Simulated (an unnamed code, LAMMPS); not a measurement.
# How settings change the result for glassy NaFeSi2O6 (120 atoms), part 3 of 4

One fixed geometry of glassy NaFeSi2O6 (120 atoms) is solved on a ladder of settings. A setting counts as converged where the r.m.s. difference of forces stays under 1 % of the r.m.s. force.

unnamed code; Kohn-Sham DFT, PBE, PAW (set soft_2), plane waves.

The cell: 12 Fe, 12 Na, 72 O and 24 Si. The quench rate of 10 K/ps is orders of magnitude faster than experiment. The network of bonds at the start is that of the classical potential that made the cell. Without a Hubbard term or exact exchange, open shells on Fe are likely too delocalised. Only the Γ point is sampled, in a cell whose shortest periodic width is 12 Å.

So far. Step 7 (Cutoff 250 eV): Forces differ from the reference by 196 meV/Å r.m.s., 16 % of their size, far over a tolerance of 1 %; the energy by +1430 meV/atom, the pressure by +0.92 GPa and the gap by +0.035 eV. The setting is coarser than the default on purpose.

### 8. A run with a doubtful setting

The input is spoilt on purpose; the run shows how that looks.

input.yaml

```yaml
crystal:
  lattice:
    - [11.8563, 0.0, 0.0]
    - [0.0, 11.8563, 0.0]
    - [0.0, 0.0, 11.8563]
  atoms:
    - { symbol: Fe, position: [0.14913, 0.53871, 0.8977], spin: 5.0 }
    - { symbol: Fe, position: [0.43536, 0.61658, 0.95403], spin: 5.0 }
    - { symbol: Fe, position: [0.82219, 0.42832, 0.42464], spin: -5.0 }
    - { symbol: Fe, position: [0.02793, 0.58675, 0.34511], spin: 5.0 }
    - { symbol: Fe, position: [0.17244, 0.16245, 0.24958], spin: 5.0 }
    - { symbol: Fe, position: [0.60702, 0.85709, 0.37864], spin: -5.0 }
    - { symbol: Fe, position: [0.08959, 0.26808, 0.48592], spin: -5.0 }
    - { symbol: Fe, position: [0.9721, 0.44727, 0.63961], spin: -5.0 }
    - { symbol: Fe, position: [0.159, 0.69574, 0.08159], spin: -5.0 }
    - { symbol: Fe, position: [0.86587, 0.35355, 0.8747], spin: 5.0 }
    - { symbol: Fe, position: [0.49475, 0.17719, 0.7002], spin: 5.0 }
    - { symbol: Fe, position: [0.82793, 0.8709, 0.03806], spin: -5.0 }
    - { symbol: Na, position: [0.40578, 0.34944, 0.14096] }
    - { symbol: Na, position: [0.09062, 0.22643, 0.00371] }
    - { symbol: Na, position: [0.30904, 0.8206, 0.86532] }
    - { symbol: Na, position: [0.70788, 0.00807, 0.74827] }
    - { symbol: Na, position: [0.73581, 0.51268, 0.05985] }
    - { symbol: Na, position: [0.64536, 0.10746, 0.46494] }
    - { symbol: Na, position: [0.74161, 0.00605, 0.24488] }
    - { symbol: Na, position: [0.64799, 0.76124, 0.85909] }
    - { symbol: Na, position: [0.21461167, 0.16245, 0.24958] }
    - { symbol: Na, position: [0.43332, 0.15998, 0.9768] }
    - { symbol: Na, position: [0.74051, 0.18203, 0.02259] }
    - { symbol: Na, position: [0.3666, 0.42391, 0.70233] }
    - { symbol: O, position: [0.18034, 0.76925, 0.62606] }
    - { symbol: O, position: [0.22682, 0.94326, 0.49712] }
    - { symbol: O, position: [0.36437, 0.87645, 0.64995] }
    - { symbol: O, position: [0.53871, 0.01525, 0.31972] }
    - { symbol: O, position: [0.38669, 0.63598, 0.38449] }
    - { symbol: O, position: [0.50628, 0.76685, 0.23594] }
    - { symbol: O, position: [0.6504, 0.22087, 0.67889] }
    - { symbol: O, position: [0.97841, 0.39608, 0.4769] }
    - { symbol: O, position: [0.429, 0.15535, 0.16623] }
    - { symbol: O, position: [0.0271, 0.02104, 0.95226] }
    - { symbol: O, position: [0.52319, 0.47451, 0.96146] }
    - { symbol: O, position: [0.49171, 0.28433, 0.84422] }
    - { symbol: O, position: [0.86753, 0.51507, 0.91658] }
    - { symbol: O, position: [0.9306, 0.87944, 0.16405] }
    - { symbol: O, position: [0.30667, 0.67078, 0.17994] }
    - { symbol: O, position: [0.03613, 0.65524, 0.93195] }
    - { symbol: O, position: [0.8505, 0.14742, 0.17053] }
    - { symbol: O, position: [0.37166, 0.08833, 0.77317] }
    - { symbol: O, position: [0.02825, 0.20336, 0.30847] }
    - { symbol: O, position: [0.18758, 0.20018, 0.80601] }
    - { symbol: O, position: [0.93919, 0.04846, 0.74562] }
    - { symbol: O, position: [0.68106, 0.64187, 0.18232] }
    - { symbol: O, position: [0.89806, 0.19162, 0.9019] }
    - { symbol: O, position: [0.57458, 0.88057, 0.72738] }
    - { symbol: O, position: [0.49067, 0.6326, 0.78929] }
    - { symbol: O, position: [0.06476, 0.71211, 0.22329] }
    - { symbol: O, position: [0.87281, 0.66848, 0.75984] }
    - { symbol: O, position: [0.15708, 0.07122, 0.11741] }
    - { symbol: O, position: [0.85356, 0.33963, 0.69939] }
    - { symbol: O, position: [0.92652, 0.82008, 0.36535] }
    - { symbol: O, position: [0.31803, 0.83905, 0.32592] }
    - { symbol: O, position: [0.11174, 0.92065, 0.3071] }
    - { symbol: O, position: [0.36974, 0.41622, 0.44614] }
    - { symbol: O, position: [0.85289, 0.54396, 0.58298] }
    - { symbol: O, position: [0.58357, 0.45513, 0.75267] }
    - { symbol: O, position: [0.30775, 0.04916, 0.31461] }
    - { symbol: O, position: [0.07879, 0.57087, 0.694] }
    - { symbol: O, position: [0.2357, 0.42754, 0.81842] }
    - { symbol: O, position: [0.2818, 0.64428, 0.94749] }
    - { symbol: O, position: [0.11982, 0.34704, 0.64543] }
    - { symbol: O, position: [0.82878, 0.72316, 0.96509] }
    - { symbol: O, position: [0.81032, 0.98216, 0.92538] }
    - { symbol: O, position: [0.23383, 0.00956, 0.92491] }
    - { symbol: O, position: [0.83484, 0.32648, 0.29886] }
    - { symbol: O, position: [0.08002, 0.62937, 0.48373] }
    - { symbol: O, position: [0.09552, 0.471, 0.26607] }
    - { symbol: O, position: [0.48452, 0.5552, 0.57665] }
    - { symbol: O, position: [0.74499, 0.93324, 0.42683] }
    - { symbol: O, position: [0.16065, 0.8511, 0.0491] }
    - { symbol: O, position: [0.68637, 0.85614, 0.12045] }
    - { symbol: O, position: [0.20452, 0.30958, 0.17216] }
    - { symbol: O, position: [0.13149, 0.48925, 0.05367] }
    - { symbol: O, position: [0.67133, 0.50583, 0.36065] }
    - { symbol: O, position: [0.70057, 0.34509, 0.90806] }
    [... 36 atom lines left out ...]
    - { symbol: Si, position: [0.72429, 0.61114, 0.31103] }
    - { symbol: Si, position: [0.14925, 0.63475, 0.60139] }
    - { symbol: Si, position: [0.91854, 0.24599, 0.23299] }
    - { symbol: Si, position: [0.9227, 0.06345, 0.87628] }
    - { symbol: Si, position: [0.36112, 0.2798, 0.46475] }
    - { symbol: Si, position: [0.49471, 0.90501, 0.62667] }
magnetization:
  spin_polarized: true
kpoints:
  mp_grid: { grid: [1, 1, 1] }
hamiltonian:
  xc: pbe
scf:
  occupations: { method: gaussian, width: 0.05 }
  lower_state_search: "off"
  max_iter: 75
output:
  forces: true
```

Command:

```console
> dft run input.yaml --threads 4 --pin off --max-ram 8192MiB --backend cpu --events-out ev --progress --plain --runs-dir out
```

Numbers of over 12 decimals in the logs are rounded to 6 here.

Output:

```text
Engine: dft, aarch64-unknown-linux-gnu
Pseudopotentials: kind: paw
Pseudopotential: Fe, paw, valence charge 16, recommended cutoff 420 eV (normal), Fe.paw
Pseudopotential: Na, paw, valence charge 9, recommended cutoff 420 eV (normal), Na.paw
Pseudopotential: O, paw, valence charge 6, recommended cutoff 420 eV (normal), O.paw
Pseudopotential: Si, paw, valence charge 4, recommended cutoff 420 eV (normal), Si.paw
[... 5 lines on functional and potentials left out ...]
Crystal: 120 atoms, lattice volume = 1666.662 Å³
Basis set: ecut = 420 eV, 32531 PW (Γ), exchange–correlation on 160×160×160 points (8 copies of the dense FFT grid, shifted against one another)
Bands: 564, of which v1, the nominal top of the filled ones, is band 414 counted from 1 (413 counted from 0)
Symmetry: 1 space group operations
Space group: P1 (ITA 1), of the structure as read, at distance tolerance 1.2e-4 Å
Magnetic group: BNS 1.1 (UNI 1), of the structure as read, at distance tolerance 1.2e-4 Å
k-points: 1
[... 9 lines on functional and potentials left out ...]
Initial density: superposition of atomic densities (chi_scale 0.1, normalization cell, long waves 89 % of neutral atoms (reshape's long-wave potential 1.89 eV rms, cloud 2.32 Å wide))
Starting moments: Σ|m| = 60 μB on 12 of 120 sites
Starting magnetic order: compensated ferrimagnet; no operation exchanges its spin sublattices
Initial wavefunctions: pseudopotential atomic-orbital guess
Functional: x = pbe(κ = 0.804, μ = 0.219515), c = pbe(β = 0.066725)
SCF iter   1: F=—  HF=-127042.899949 eV  |F-HF|=—  |Δ(HF+E_count)|=         —  Δρ=1.99e-1 (↑1.79e-1 ↓1.99e-1)  dr2=1.74e3  dr2_m=2.30e2  M=-2.786 μB ∫|m|=23.470 μB  β_m=0.30  ethr=3.10e-3  ⟨swp⟩=7.5  Hψ=6233  notcnv=0  defer=43
preconditioner: auto → Kerker (q_TF=auto, 2.428 Å⁻¹)  [metal: Δε(μ)=0.023 eV  Ē_g=14.517 eV  σ=0.050 eV  W_gap=0.25  n_scr=388 (ndim 8)  ℏωp=22.8 eV  f_vac=0.095  D(μ)=98.12/eV (n_scr^D=948)]
spin=Collinear: Kerker preconditioning applied to the charge; magnetization (m = ρ↑ − ρ↓) channel mixes plain (no charge-response kernel on spin).
SCF iter   2: F=—  HF=-126974.645173 eV  |F-HF|=—  |Δ(HF+E_count)|=    6.83e1  Δρ=9.81e-2 (↑8.77e-2 ↓9.81e-2)  dr2=4.50e2  dr2_m=2.35e1  M=-8.000 μB ∫|m|=51.368 μB  β_m=0.30  ethr=3.10e-3  ⟨swp⟩=10.5  Hψ=3739  notcnv=0  defer=261
preconditioner: auto → Resta (q_TF=auto, 2.428 Å⁻¹)  ε∞=3.3  [insulator: Δε(μ)=0.280 eV  Ē_g=15.044 eV  σ=0.050 eV  W_gap=1.00  n_scr=388 (ndim 8)  ℏωp=22.9 eV  f_vac=0.092  D(μ)=0.01/eV (n_scr^D=0)  ε∞_Penn≈3.3]
spin=Collinear: Resta preconditioning applied to the charge; magnetization (m = ρ↑ − ρ↓) channel mixes plain (no charge-response kernel on spin).
SCF iter   3: F=—  HF=-126894.100803 eV  |F-HF|=—  |Δ(HF+E_count)|=    8.05e1  Δρ=6.48e-2 (↑4.13e-2 ↓6.48e-2)  dr2=1.77e2  dr2_m=1.30e1  M=-2.472 μB ∫|m|=48.877 μB  β_m=0.30  ethr=3.10e-3  ⟨swp⟩=4.0  Hψ=2664  notcnv=0  defer=283
[...]
SCF iter   5: F=—  HF=-126878.353855 eV  |F-HF|=—  |Δ(HF+E_count)|=    3.50e1  Δρ=6.15e-2 (↑6.15e-2 ↓3.31e-2)  dr2=1.43e2  dr2_m=1.08e1  M=-3.413 μB ∫|m|=46.075 μB  β_m=0.30  ethr=3.10e-3  ⟨swp⟩=6.0  Hψ=2717  notcnv=0  defer=280
SCF iter   6: F=—  HF=-126883.824708 eV  |F-HF|=—  |Δ(HF+E_count)|=    5.47e0  Δρ=5.50e-2 (↑3.15e-2 ↓5.50e-2)  dr2=1.35e2  dr2_m=8.51e0  M=-3.763 μB ∫|m|=48.760 μB  β_m=0.30  ethr=3.10e-3  ⟨swp⟩=5.0  Hψ=3535  notcnv=0  defer=277
SCF iter   7: F=—  HF=-126879.523611 eV  |F-HF|=—  |Δ(HF+E_count)|=    4.30e0  Δρ=3.82e-2 (↑2.64e-2 ↓3.82e-2)  dr2=6.88e1  dr2_m=4.62e0  M=-4.476 μB ∫|m|=48.446 μB  β_m=0.30  ethr=3.10e-3  ⟨swp⟩=3.5  Hψ=2533  notcnv=0  defer=285
SCF iter   8: F=—  HF=-126877.618052 eV  |F-HF|=—  |Δ(HF+E_count)|=    1.91e0  Δρ=3.59e-2 (↑3.59e-2 ↓3.33e-2)  dr2=7.36e1  dr2_m=5.14e0  M=-4.755 μB ∫|m|=51.444 μB  β_m=0.30  ethr=3.10e-3  ⟨swp⟩=4.0  Hψ=2992  notcnv=0  defer=280
SCF iter   9: F=—  HF=-126880.445106 eV  |F-HF|=—  |Δ(HF+E_count)|=    2.83e0  Δρ=3.31e-2 (↑2.55e-2 ↓3.31e-2)  dr2=6.17e1  dr2_m=2.94e0  M=-3.992 μB ∫|m|=50.604 μB  β_m=0.30  ethr=3.10e-3  ⟨swp⟩=4.5  Hψ=2810  notcnv=0  defer=276
[...]
spin-set hold released at iteration 12 (site moments contracting): the magnetisation degrees of freedom join the quasi-Newton model from the next iteration; the mixer history was flushed
[...]
SCF iter  28: F=—  HF=-126876.886694 eV  |F-HF|=—  |Δ(HF+E_count)|=   6.74e-5  Δρ=4.00e-4 (↑2.18e-4 ↓4.00e-4)  dr2=4.70e-3  dr2_m=8.12e-4  M=-2.556 μB ∫|m|=53.957 μB  β_m=0.27  ethr=4.38e-8  ⟨swp⟩=2.0  Hψ=1658  notcnv=0  defer=284  recentre
[...]
SCF iter  32: F=—  HF=-126876.887171 eV  |F-HF|=—  |Δ(HF+E_count)|=   1.29e-7  Δρ=4.00e-5 (↑1.04e-5 ↓4.00e-5)  dr2=3.93e-5  dr2_m=6.32e-6  M=-2.520 μB ∫|m|=53.981 μB  β_m=0.44  ethr=1.97e-9  ⟨swp⟩=2.0  Hψ=1768  notcnv=0  defer=283  recentre
SCF iter  33: F=—  HF=-126876.887171 eV  |F-HF|=—  |Δ(HF+E_count)|=   5.27e-7  Δρ=3.28e-5 (↑3.28e-5 ↓3.26e-5)  dr2=6.55e-5  dr2_m=6.61e-6  M=-2.525 μB ∫|m|=53.982 μB  β_m=0.26  ethr=1.97e-9  ⟨swp⟩=2.0  Hψ=1670  notcnv=0  defer=283
SCF iter  34: F=—  HF=-126876.887170 eV  |F-HF|=—  |Δ(HF+E_count)|=   1.31e-6  Δρ=8.25e-6 (↑2.04e-6 ↓8.25e-6)  dr2=1.70e-6  dr2_m=2.24e-7  M=-2.519 μB ∫|m|=53.983 μB  β_m=0.33  ethr=1.97e-9  ⟨swp⟩=2.0  Hψ=925  notcnv=0  defer=283
SCF iter  35: F=—  HF=-126876.887170 eV  |F-HF|=—  |Δ(HF+E_count)|=   3.52e-8  Δρ=3.03e-6 (↑1.54e-6 ↓3.03e-6)  dr2=2.22e-7  dr2_m=3.76e-8  M=-2.519 μB ∫|m|=53.984 μB  β_m=0.31  ethr=2.06e-10  ⟨swp⟩=1.5  Hψ=845  notcnv=0  defer=283
SCF iter  36: F=—  HF=-126876.887170 eV  |F-HF|=—  |Δ(HF+E_count)|=   4.00e-8  Δρ=3.63e-6 (↑1.11e-6 ↓3.63e-6)  dr2=3.70e-7  dr2_m=4.23e-8  M=-2.519 μB ∫|m|=53.983 μB  β_m=0.26  ethr=2.69e-11  ⟨swp⟩=3.0  Hψ=1655  notcnv=0  defer=283
SCF iter  37: F=-126876.887170 eV  HF=-126876.887170 eV  |F-HF|=7.60e-8  |Δ(HF+E_count)|=   4.98e-8  Δρ=1.44e-6 (↑1.22e-6 ↓1.44e-6)  dr2=9.04e-8  dr2_m=1.31e-8  M=-2.518 μB ∫|m|=53.983 μB  ethr=1.21e-11  ⟨swp⟩=15.5  Hψ=5768  notcnv=0
Error: refused after 37 iterations: one_centre_occupation = 4.07e0 (threshold 2.00e0); read on the Na atom at site 20 (counted from 0), in its partial waves of l = 1. The loop had accepted its state. The figure is how many electrons the atom's PAW partial-wave expansion lays in one spin orbital inside its sphere. [...]
```

The job ended after 3.5 min (4 threads of Arm Neoverse V1, shared host; peak memory 4.4 GiB).

Residual by cycle:

cycle, log10 residual and a bar from the least value:
```
        1        3.2 ##############################
        4        2.9 #############################
        8        1.9 ##########################
       11        0.6 ######################
       14        0.2 #####################
       17       -0.2 ####################
       21       -0.6 ###################
       24       -1.4 ################
       27       -2.8 ############
       30       -4.5 #######
       34       -5.8 ####
       37       -7.0
```

No converged result was reached; the numbers in the log don't describe the system.

After 37 cycles the residual stands at 9.0e-8, still falling.

The program's message: “Error: refused after 37 iterations: one_centre_occupation = 4.07e0 (threshold 2.00e0); read on the Na atom at site 20 (counted from 0), in its partial waves of l = 1. The loop had accepted its state. …”

The fault in the input: atoms that overlap (crystal.atoms[20].position = [0.21461167, 0.16245, 0.24958]). The fix is to restore the position.

### 9. All settings compared

Differences are against the plane-wave reference (Kohn-Sham DFT, PBE, PAW (set soft_2), plane waves), whose r.m.s. force component is 1.23 eV/Å. Energies are set beside the reference only for runs with its functional, potentials and electron count. The program adds a Pulay correction for the finite basis to its stress, so pressure follows the cutoff otherwise than in a code without one. Times are for 4 threads of Arm Neoverse V1, shared host. The reference's time includes grids, which some other runs skip.

```
                run  Δ force, r.m.s. (meV/Å)  share of r.m.s. force (%)  Δ energy (meV/atom)  Δ pressure (GPa)  Δ gap (eV)  cycles     time  host memory (GiB)  moment (μB)
          reference                        -                          -                    -                 -           -      26  3.1 min                4.5          0.0
dispersion D3(BJ) ‡                     56.3                       4.57                    -             -1.57           0      26    3 min                4.5          0.0
  functional PBEsol                     68.1                       5.52                    -             -3.01     -0.0054      27  2.9 min                4.5          0.0
      cutoff 200 eV                      599                       48.5                 5604              3.01      -0.133      37     86 s                1.9          0.0
      cutoff 250 eV                      196                       15.9                 1430             0.915      0.0351      26  1.7 min                2.4          0.0
```

‡ The program warns that the dispersion model switches parameters near this geometry, so part of these differences may be an artefact.

### 10. The reference in detail

The comparisons rest on this run, so its electronic structure is set out here.

Length of the force by element:

```
element  coordination  atoms  mean length of the force (eV/Å)  spread  least  most
     Fe           all     12                             1.32   0.497  0.588  2.14
     Na           all     12                            0.600   0.254  0.230  1.14
      O           all     72                             1.85    1.22  0.354  5.95
     Si           all     24                             2.42    1.01   1.16  5.65
```

Intrinsic-atomic-orbital charges by element:

```
element  coordination  atoms  mean charge (e)  spread  least    most
     Fe           all     12             1.50   0.027   1.44    1.54
     Na           all     12            0.800   0.014  0.766   0.820
      O           all     72           -0.945  0.0503  -1.10  -0.855
     Si           all     24             1.69   0.046   1.60    1.76
```

Magnetic moments by element:

```
element  coordination  atoms  mean moment (μB)  spread    least    most
     Fe           all     12           -1.0e-4    3.62    -3.71    3.73
     Na           all     12            2.0e-4  6.0e-4  -9.0e-4  0.0014
      O           all     72            4.0e-4   0.116   -0.449   0.220
     Si           all     24           -1.0e-4  0.0032  -0.0059  0.0084
```

Density of states as counts of states in windows of 1 eV (from the Fermi level), total and the larger projections:

```
from (eV)  to (eV)  total up  total down   O p  Fe d  Si p
      -14      -11       0.0         0.0   0.0   0.0   0.0
      -11      -10       3.5         3.6   4.7   0.0   0.3
      -10       -9       4.5         4.5   6.1   0.1   0.7
       -9       -8       7.1         6.8   9.7   0.3   1.3
       -8       -7      12.8        12.2  18.0   0.9   3.3
       -7       -6      19.6        19.5  26.3   6.2   3.7
       -6       -5      27.6        29.3  37.4  12.4   3.8
       -5       -4      39.9        40.2  56.0  16.7   3.3
       -4       -3      42.3        41.4  64.9  12.8   2.4
       -3       -2      43.2        43.4  72.2   9.8   1.7
       -2       -1      37.6        35.9  62.4   8.3   0.8
       -1        0       7.9         9.2  12.4   3.9   0.2
        0        1      13.9        14.2   4.2  23.1   0.2
        1        2      11.8        13.4   5.1  18.7   0.2
        2        3       5.3         3.3   1.8   4.5   0.1
        3        4       2.8         2.7   0.5   0.0   0.2
        4        5       4.8         4.4   0.9   0.1   0.7
```

The curve was stored every 0.100 eV, coarse against its broadening of 0.08 eV, so these counts are rough.

Between -26 and -14 eV lie 216 more states.

The stored curve holds about 708 of the 828 electrons; the rest, give or take the few that broadening carries across the Fermi level, lie in deeper levels below its range.

The levels nearest the highest filled one (over half full), pooled over k-points and spins:

```
level less the highest filled one (eV)  occupation
                                -0.331           1
                                -0.284           1
                                -0.236           1
                                -0.155           1
                                -0.044           1
                                     0           1
                                 0.251           0
                                 0.321           0
                                 0.386           0
                                 0.419           0
                                 0.426           0
                                 0.426           0
```

Spin density in the ac plane at fractional y = 0.340, with atoms of Fe and Na and O and Si within 0.2 Å of it.

Ten even steps from '0' (-0.2 e/Å³) to '9' (5.4 e/Å³), each cell a mean:
```
000000000000000000000000000000000
000000000000000000000000000111000
000000000000000000000000000397200
000000000000000000000000000265100
000000000000000000000000000000000
000000000000000000000000000000000
000000000000000000000000000000000
000000000000000000000000000000000
000000000000000000000000000000000
000000000000000000000000000000000
000000000000000000000000000000000
000000000000000000000000000000000
000000000000000000000000000000000
000000000000000000000000000000000
000000000000000000000000000000000
000000000000000000000000000000000
000000000000000000000000000000000
000000000000000000000000000000000
000000000000000000000000000000000
000000000000000000000000000000000
000000000000000000000000000000000
000000000000000000000000000000000
000000000000000000000000000000000
000000000000000000000000000000000
```
Columns run along a (11.9 Å), rows up along c (11.9 Å). Atoms in or near the plane, at fractional coordinates: Fe at (0.87, 0.87), Na at (0.41, 0.14), O at (0.85, 0.70), O at (0.12, 0.65), O at (0.83, 0.30), O at (0.70, 0.91), O at (0.73, 0.51), Si at (0.15, 0.77).

[end of part 3 of 4]

[Logs are printed without paths, hosts, clocks, repeated set-up lines and the standing remarks that a program may print on its own settings, such as how far it seeks lower states.]

[Hosts, paths, dates, database ids (printed as entryN), source tags and the programs' standing remarks are cut or masked in the printed files.]
